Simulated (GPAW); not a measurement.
## Ti2NOS MXene monolayer: dipole along the normal against field, fitted and tested on a withheld row

System: Ti2NOS MXene monolayer, 1 S, 2 Ti, 1 N and 1 O in the cell. Cell as run: a = 3.051, b = 3.051, c = 22.982 Å, angles 90.0, 90.0, 120.0°, 5 atoms. From the study “Screening of a field by Ti2NOS MXene monolayer”.

Method: GPAW, PAW setups; layer in a repeated cell with vacuum, relaxation of atoms and in-plane cell; induced dipole against applied field (GPAW 26.7.0). Settings shared by all rows: cutoff 500 eV. The cell holds an odd number of electrons, so without spin polarisation it must come out metallic and without a moment, whatever its true state. The layer's cell and atoms come from the relaxation; spin-orbit coupling and temperature are left out.

Results; the value marked ? is withheld:

| field (V/Å) | dipole along the normal (e·Å) |
| --- | --- |
| -0.2 | -0.0613 |
| -0.1 | -0.0323 |
| -0.05 | -0.0179 |
| 0 | -0.0037 |
| 0.05 | 0.0111 |
| 0.1 | 0.0256 |
| 0.2 | 0.0546 |
| 0.3 | ? |

What dipole along the normal should the row at field = 0.3 V/Å hold? Fit a suitable law to the other rows.

**Law.** In a weak field the induced dipole is proportional to the field, so the points should lie on a straight line whose intercept is the permanent dipole. In symbols, p = c0 + c1 F, with dipole along the normal in e·Å.

**Fit.** Least squares on 7 rows: the means are -3.9651e-18 for F and -0.00341429 for the value; the sums about the means are Sxx = 0.105 and Sxy = 0.03042. So c1 = Sxy/Sxx = 0.289714 and c0 = -0.00341429 − c1 × (-3.9651e-18) = -0.0034143.

```
field (V/Å)  computed       fit  computed − fit
       -0.2   -0.0613  -0.06136         0.00006
       -0.1   -0.0323  -0.03239         0.00009
      -0.05   -0.0179  -0.01790         0.00000
          0   -0.0037  -0.00341        -0.00029
       0.05    0.0111   0.01107         0.00003
        0.1    0.0256   0.02556         0.00004
        0.2    0.0546   0.05453         0.00007
```

The slope, 0.29 e Å²/V, is the response of the cell; times 14.40 eV Å it is a polarisability volume α of 4.17 Å³. Over the cell's area of 8.062 Å², 4πα/A = 6.5 Å, which in a slab model is d (1 − 1/ε).

**Prediction.** At field = 0.3 V/Å the law predicts 0.08350 e·Å. The computed value is 0.0836 e·Å, 0.00010 above the prediction (0.1 % of it). The row lies beyond the fitted rows, so this is an extrapolation. The miss is about equal to the rms residual of the fit, 0.00012.

Wall times in the study that this comes from, which may hold more runs than are used here (GPAW, whole script, PBE, Ti2SNO, 5 atoms, k-mesh 12×12, cutoff 500 eV): 8 runs, 60 s to 3.4 min each, on 1 thread of Arm Neoverse V2, shared host.

[Logs are printed without paths, hosts, clocks, repeated set-up lines and the standing remarks that a program may print on its own settings, such as how far it seeks lower states.]

[Hosts, paths, dates, database ids (printed as entryN), source tags and the programs' standing remarks are cut or masked in the printed files.]
